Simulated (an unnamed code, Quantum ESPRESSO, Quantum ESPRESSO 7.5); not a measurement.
## Evanescent states of PbS, rock salt type, lattice constant set to 5.909 Å

Wanted: the complex band structure of PbS, rock salt type, lattice constant set to 5.909 Å, as for a tunnel barrier.

Program: Quantum ESPRESSO 7.5. Level of theory: plane-wave DFT, LDA, GBRV ultrasoft pseudopotentials (cross-check by the unnamed code with PAW datasets). Results are calculated unless marked as measured.

## (1) The starting structure

The structure is cubic, space group Fm-3m (No. 225). Conventional cell: a = 5.909 Å, b = 5.909 Å, c = 5.909 Å, α = 90.00°, β = 90.00°, γ = 90.00°. Pb has 6 S at 2.95 Å nearest. Nearest to S lie 6 Pb at 2.95 Å. Farther neighbours and most contacts between anions are not listed.

## (2) Ground state

pwcond needs a cell whose third axis lies along the current and stands perpendicular to the other two.

scf.in reads:

```
&control
  prefix = 'scf'
  outdir = './out'
  pseudo_dir = './pseudo'
  calculation = 'scf'
  tprnfor = .true.
/
&system
  ibrav = 0
  nat = 4
  ntyp = 2
  ecutwfc = 40
  ecutrho = 200
  occupations = 'fixed'
  nbnd = 24
/
&electrons
  conv_thr = 1e-09
  mixing_beta = 0.6
  electron_maxstep = 120
/
ATOMIC_SPECIES
  Pb  207.2000  pb_lda_v1.uspp.F.UPF
  S   32.0600  s_lda_v1.4.uspp.F.UPF
CELL_PARAMETERS angstrom
  4.17829397003131 0.00000000000000 0.00000000000000
  0.00000000000000 4.17829397003131 0.00000000000000
  0.00000000000000 0.00000000000000 5.90900000000000
ATOMIC_POSITIONS crystal
  Pb  0.000000000000 0.000000000000 0.000000000000
  S   0.500000000000 0.500000000000 0.000000000000
  Pb  0.500000000000 0.500000000000 0.500000000000
  S   0.000000000000 0.000000000000 0.500000000000
K_POINTS automatic
  6 6 6 0 0 0
```

Command:

```console
$ OMP_NUM_THREADS=1 mpirun -n 2 pw.x -nk 2 -in scf.in > scf.out
```

What it wrote:

```text
Program PWSCF v.7.5 starts
[citation notice left out]

     Parallel version (MPI & OpenMP), running on       2 processor cores
     Number of MPI processes:                 2
     Threads/MPI process:                     1

     MPI processes distributed on     1 nodes
[...]
Current dimensions of program PWSCF are:
     Max number of different atomic species (ntypx) = 10
     Max number of k-points (npk) =  40000
     Max angular momentum in pseudopotentials (lmaxx) =  4
     Found identity + ( -0.5000 -0.5000 -0.5000) symmetry
     This is a supercell, fractional translations are disabled
     Message from routine setup:
     using ibrav=0 with symmetry is DISCOURAGED, use correct ibrav instead

     K-points division:     npool     =       2
     Subspace diagonalization in iterative solution of the eigenvalue problem:
     a serial algorithm will be used

     G-vector sticks info
     --------------------
     sticks:   dense  smooth     PW     G-vecs:    dense   smooth      PW
     Sum         989     793    241                33199    23789    3953

     Using Slab Decomposition

     bravais-lattice index     =            0
     lattice parameter (alat)  =       7.8958  a.u.
     unit-cell volume          =     696.1592 (a.u.)^3
     number of atoms/cell      =            4
     number of atomic types    =            2
     number of electrons       =        40.00
     number of Kohn-Sham states=           24
     kinetic-energy cutoff     =      40.0000  Ry
     charge density cutoff     =     200.0000  Ry
     scf convergence threshold =      1.0E-09
     mixing beta               =       0.6000
     number of iterations used =            8  plain     mixing
     Exchange-correlation=  SLA  PZ   NOGX NOGC
                           (   1   1   0   0   0   0   0)

     celldm(1)=   7.895831  celldm(2)=   0.000000  celldm(3)=   0.000000
     celldm(4)=   0.000000  celldm(5)=   0.000000  celldm(6)=   0.000000

     crystal axes: (cart. coord. in units of alat)
               a(1) = (   1.000000   0.000000   0.000000 )
               a(2) = (   0.000000   1.000000   0.000000 )
               a(3) = (   0.000000   0.000000   1.414214 )

     reciprocal axes: (cart. coord. in units 2 pi/alat)
               b(1) = (  1.000000  0.000000  0.000000 )
               b(2) = (  0.000000  1.000000  0.000000 )
               b(3) = (  0.000000  0.000000  0.707107 )

     PseudoPot. # 1 for Pb read from file:
     ./pseudo/pb_lda_v1.uspp.F.UPF
     Pseudo is Ultrasoft + core correction, Zval = 14.0
     Generated by new atomic code, or converted to UPF format
     Using radial grid of  899 points,  6 beta functions with:
                l(1) =   0
                l(2) =   0
                l(3) =   1
                l(4) =   1
                l(5) =   2
                l(6) =   2
     Q(r) pseudized with  6 coefficients,  rinner =    1.000   1.000   1.000
                                                       1.000   1.000

     PseudoPot. # 2 for S  read from file:
     ./pseudo/s_lda_v1.4.uspp.F.UPF
     Pseudo is Ultrasoft + core correction, Zval =  6.0
     Generated by new atomic code, or converted to UPF format
     Using radial grid of  907 points,  6 beta functions with:
                l(1) =   0
                l(2) =   0
                l(3) =   1
                l(4) =   1
                l(5) =   2
                l(6) =   2
     Q(r) pseudized with  8 coefficients,  rinner =    1.300   1.300   1.300
                                                       1.300   1.300

     atomic species   valence    mass     pseudopotential
     Pb               14.00   207.20000     Pb( 1.00)
     S                 6.00    32.06000     S ( 1.00)

     16 Sym. Ops., with inversion, found

   Cartesian axes

     site n.     atom                  positions (alat units)
         1        Pb     tau(   1) = (   0.0000000   0.0000000   0.0000000  )
         2        S      tau(   2) = (   0.5000000   0.5000000   0.0000000  )
         3        Pb     tau(   3) = (   0.5000000   0.5000000   0.7071068  )
         4        S      tau(   4) = (   0.0000000   0.0000000   0.7071068  )

     number of k points=    40
                       cart. coord. in units 2pi/alat
        k(    1) = (   0.0000000   0.0000000   0.0000000), wk =   0.0092593
        k(    2) = (   0.0000000   0.0000000   0.1178511), wk =   0.0185185
        k(    3) = (   0.0000000   0.0000000   0.2357023), wk =   0.0185185
        k(    4) = (   0.0000000   0.0000000  -0.3535534), wk =   0.0092593
        k(    5) = (   0.0000000   0.1666667   0.0000000), wk =   0.0370370
        k(    6) = (   0.0000000   0.1666667   0.1178511), wk =   0.0740741
        k(    7) = (   0.0000000   0.1666667   0.2357023), wk =   0.0740741
        k(    8) = (   0.0000000   0.1666667  -0.3535534), wk =   0.0370370
        k(    9) = (   0.0000000   0.3333333   0.0000000), wk =   0.0370370
        k(   10) = (   0.0000000   0.3333333   0.1178511), wk =   0.0740741
[...]
k(   40) = (  -0.5000000  -0.5000000  -0.3535534), wk =   0.0092593

     Dense  grid:    33199 G-vectors     FFT dimensions: (  36,  36,  54)

     Smooth grid:    23789 G-vectors     FFT dimensions: (  32,  32,  45)

     Estimated max dynamical RAM per process >      96.35 MB

     Estimated total dynamical RAM >     184.59 MB

     Check: negative core charge=   -0.000008

     Initial potential from superposition of free atoms

     starting charge      39.9963, renormalised to      40.0000

     negative rho (up, down):  2.827E-02 0.000E+00
     Starting wfcs are   26 randomized atomic wfcs

     total cpu time spent up to now is        1.5 secs

     per-process dynamical memory:    51.1 Mb

     Self-consistent Calculation

     iteration #  1     ecut=    40.00 Ry     beta= 0.60
     Davidson diagonalization with overlap
     ethr =  1.00E-02,  avg # of iterations =  2.4

     Threshold (ethr) on eigenvalues was too large:
     Diagonalizing with lowered threshold

     Davidson diagonalization with overlap
     ethr =  5.76E-04,  avg # of iterations =  1.7

     negative rho (up, down):  2.681E-02 0.000E+00

     total cpu time spent up to now is        3.5 secs

     total energy              =    -376.30795978 Ry
     estimated scf accuracy    <       0.22363156 Ry

     iteration #  2     ecut=    40.00 Ry     beta= 0.60
[...]
negative rho (up, down):  2.733E-02 0.000E+00

[...]
total energy              =    -376.37579967 Ry
     estimated scf accuracy    <       0.10172539 Ry

     iteration #  3     ecut=    40.00 Ry     beta= 0.60
[...]
negative rho (up, down):  2.729E-02 0.000E+00

[...]
total energy              =    -376.39453022 Ry
     estimated scf accuracy    <       0.00132178 Ry

     iteration #  4     ecut=    40.00 Ry     beta= 0.60
[...]
negative rho (up, down):  2.726E-02 0.000E+00

[...]
total energy              =    -376.39524652 Ry
     estimated scf accuracy    <       0.00142018 Ry

     iteration #  5     ecut=    40.00 Ry     beta= 0.60
[...]
negative rho (up, down):  2.727E-02 0.000E+00

[...]
total energy              =    -376.39548964 Ry
     estimated scf accuracy    <       0.00002033 Ry

     iteration #  6     ecut=    40.00 Ry     beta= 0.60
[...]
c_bands:  3 eigenvalues not converged
     c_bands:  1 eigenvalues not converged
     c_bands:  2 eigenvalues not converged
     c_bands:  1 eigenvalues not converged
     c_bands:  2 eigenvalues not converged
     c_bands:  1 eigenvalues not converged
     c_bands:  1 eigenvalues not converged
[...]
negative rho (up, down):  2.729E-02 0.000E+00

[...]
total energy              =    -376.39557562 Ry
     estimated scf accuracy    <       0.00000608 Ry

     iteration #  7     ecut=    40.00 Ry     beta= 0.60
[...]
negative rho (up, down):  2.751E-02 0.000E+00

[...]
total energy              =    -376.39557319 Ry
     estimated scf accuracy    <       0.00000454 Ry

     iteration #  8     ecut=    40.00 Ry     beta= 0.60
[...]
negative rho (up, down):  2.752E-02 0.000E+00

[...]
total energy              =    -376.39557319 Ry
     estimated scf accuracy    <       0.00000073 Ry

     iteration #  9     ecut=    40.00 Ry     beta= 0.60
[...]
negative rho (up, down):  2.752E-02 0.000E+00

[...]
total energy              =    -376.39557395 Ry
     estimated scf accuracy    <       0.00000002 Ry

     iteration # 10     ecut=    40.00 Ry     beta= 0.60
[...]
c_bands:  1 eigenvalues not converged
     c_bands:  1 eigenvalues not converged
     c_bands:  2 eigenvalues not converged
     c_bands:  1 eigenvalues not converged
     c_bands:  2 eigenvalues not converged
     c_bands:  1 eigenvalues not converged
     c_bands:  2 eigenvalues not converged
     c_bands:  1 eigenvalues not converged
     c_bands:  1 eigenvalues not converged
     c_bands:  2 eigenvalues not converged
[...]
negative rho (up, down):  2.751E-02 0.000E+00

[...]
total energy              =    -376.39557401 Ry
     estimated scf accuracy    <          7.9E-09 Ry

     iteration # 11     ecut=    40.00 Ry     beta= 0.60
[...]
negative rho (up, down):  2.751E-02 0.000E+00

[...]
total energy              =    -376.39557401 Ry
     estimated scf accuracy    <          1.5E-09 Ry

     iteration # 12     ecut=    40.00 Ry     beta= 0.60
[...]
negative rho (up, down):  2.751E-02 0.000E+00

[...]
total energy              =    -376.39557401 Ry
     estimated scf accuracy    <          1.9E-09 Ry

     iteration # 13     ecut=    40.00 Ry     beta= 0.60
[...]
negative rho (up, down):  2.751E-02 0.000E+00

[...]
End of self-consistent calculation

          k = 0.0000 0.0000 0.0000 (  2983 PWs)   bands (ev):

    -8.4043  -8.2742  -8.2465  -8.2465  -8.2462  -8.2365  -8.2363  -8.2085
    -8.1806  -8.1806  -5.1871  -3.4083   1.1388   2.3781   3.1521   4.9692
     4.9692   6.2879   6.2879   6.2882  12.1848  13.5909  13.5910  13.5910

          k = 0.0000 0.0000 0.1179 (  2947 PWs)   bands (ev):

    -8.3885  -8.2723  -8.2481  -8.2423  -8.2423  -8.2421  -8.2344  -8.2104
    -8.1853  -8.1853  -5.1036  -3.5753   0.9999   2.1109   3.7678   5.0501
     5.0501   6.1927   6.1927   6.7136  12.2833  12.3294  13.3747  13.3747

          k = 0.0000 0.0000 0.2357 (  2942 PWs)   bands (ev):

    -8.3482  -8.2672  -8.2622  -8.2532  -8.2307  -8.2307  -8.2293  -8.2155
    -8.1978  -8.1978  -4.8550  -3.9864   0.9411   1.5932   5.1397   5.2765
     5.2765   5.9367   5.9367   7.3919  10.6873  12.1686  12.5788  13.2033

          k = 0.0000 0.0000-0.3536 (  2982 PWs)   bands (ev):

    -8.3002  -8.3002  -8.2602  -8.2602  -8.2224  -8.2224  -8.2145  -8.2145
    -8.2145  -8.2145  -4.4601  -4.4601   1.1550   1.1550   5.5990   5.5990
     5.5990   5.5990   6.7107   6.7108  10.8191  10.8191  13.3069  13.3069

          k = 0.0000 0.1667 0.0000 (  2948 PWs)   bands (ev):

    -8.3832  -8.2628  -8.2464  -8.2443  -8.2424  -8.2417  -8.2314  -8.2185
    -8.1897  -8.1846  -5.0223  -3.3955   0.6914   1.8562   3.3473   5.2061
     5.4533   6.0907   6.4514   6.7919  12.0501  12.1672  12.4859  13.2625

          k = 0.0000 0.1667 0.1179 (  2969 PWs)   bands (ev):

    -8.3687  -8.2613  -8.2475  -8.2474  -8.2453  -8.2314  -8.2314  -8.2220
    -8.1935  -8.1867  -4.9433  -3.5392   0.5745   1.6108   3.8962   5.2847
     5.5577   6.3657   6.3659   6.8374  11.7742  12.0871  12.3871  12.3872

[...]
highest occupied, lowest unoccupied level (ev):     8.4835    8.6772

!    total energy              =    -376.39557401 Ry
     estimated scf accuracy    <          3.9E-10 Ry

     The total energy is the sum of the following terms:
     one-electron contribution =     -72.53574031 Ry
     hartree contribution      =      62.46001227 Ry
     xc contribution           =    -143.01348835 Ry
     ewald contribution        =    -223.30635763 Ry

     convergence has been achieved in  13 iterations

     negative rho (up, down):  2.751E-02 0.000E+00

     Forces acting on atoms (cartesian axes, Ry/au):

     atom    1 type  1   force =     0.00000000    0.00000000    0.00000000
     atom    2 type  2   force =     0.00000000    0.00000000    0.00000000
     atom    3 type  1   force =     0.00000000    0.00000000    0.00000000
     atom    4 type  2   force =     0.00000000    0.00000000    0.00000000

     Total force =     0.000000     Total SCF correction =     0.000000

[...]
=------------------------------------------------------------------------------=
   JOB DONE.
=------------------------------------------------------------------------------=
```

The job ended after 23 s (2 MPI ranks of AMD EPYC 9R45, shared host; peak memory 0.27 GiB; 46 s of CPU time).

Read from the output:

```
free energy                          : -5121.1227 eV
valence top, on the run's zero       : 8.483 eV
conduction bottom, on the run's zero : 8.677 eV
gap by band count                    : 0.1938 eV
```

The program's own clock; routines nest. Time by routine:

| routine | wall time (s) | calls |
| --- | --- | --- |
| PWSCF | 22.77 | 1 |
| electrons | 21.06 | 1 |
| c_bands | 17.09 | 14 |
| cegterg | 14.81 | 281 |
| h_psi | 10.29 | 2031 |
| fftw | 8.37 | 52118 |
| vloc_psi | 8.05 | 2031 |
| sum_band | 2.86 | 14 |
| calbec | 1.47 | 2391 |
| init_run | 1.37 | 1 |
| h_psi:calbec | 1.14 | 2031 |
| newd | 1.13 | 14 |
| add_vuspsi | 1 | 2031 |
| s_psi | 0.93 | 2031 |

The run needed 13 iterations to bring the estimated error under 1e-09 Ry.

(Part 1 of 4 ends here.)

[Logs are printed without paths, hosts, clocks, repeated set-up lines and the standing remarks that a program may print on its own settings, such as how far it seeks lower states.]

[Hosts, paths, dates, database ids (printed as entryN), source tags and the programs' standing remarks are cut or masked in the printed files.]

[Maps of the electrostatic potential energy from the unnamed code leave out the sawtooth potential of an applied field or a dipole correction, so their vacuum need not be flat; planar profiles and work functions include it.]
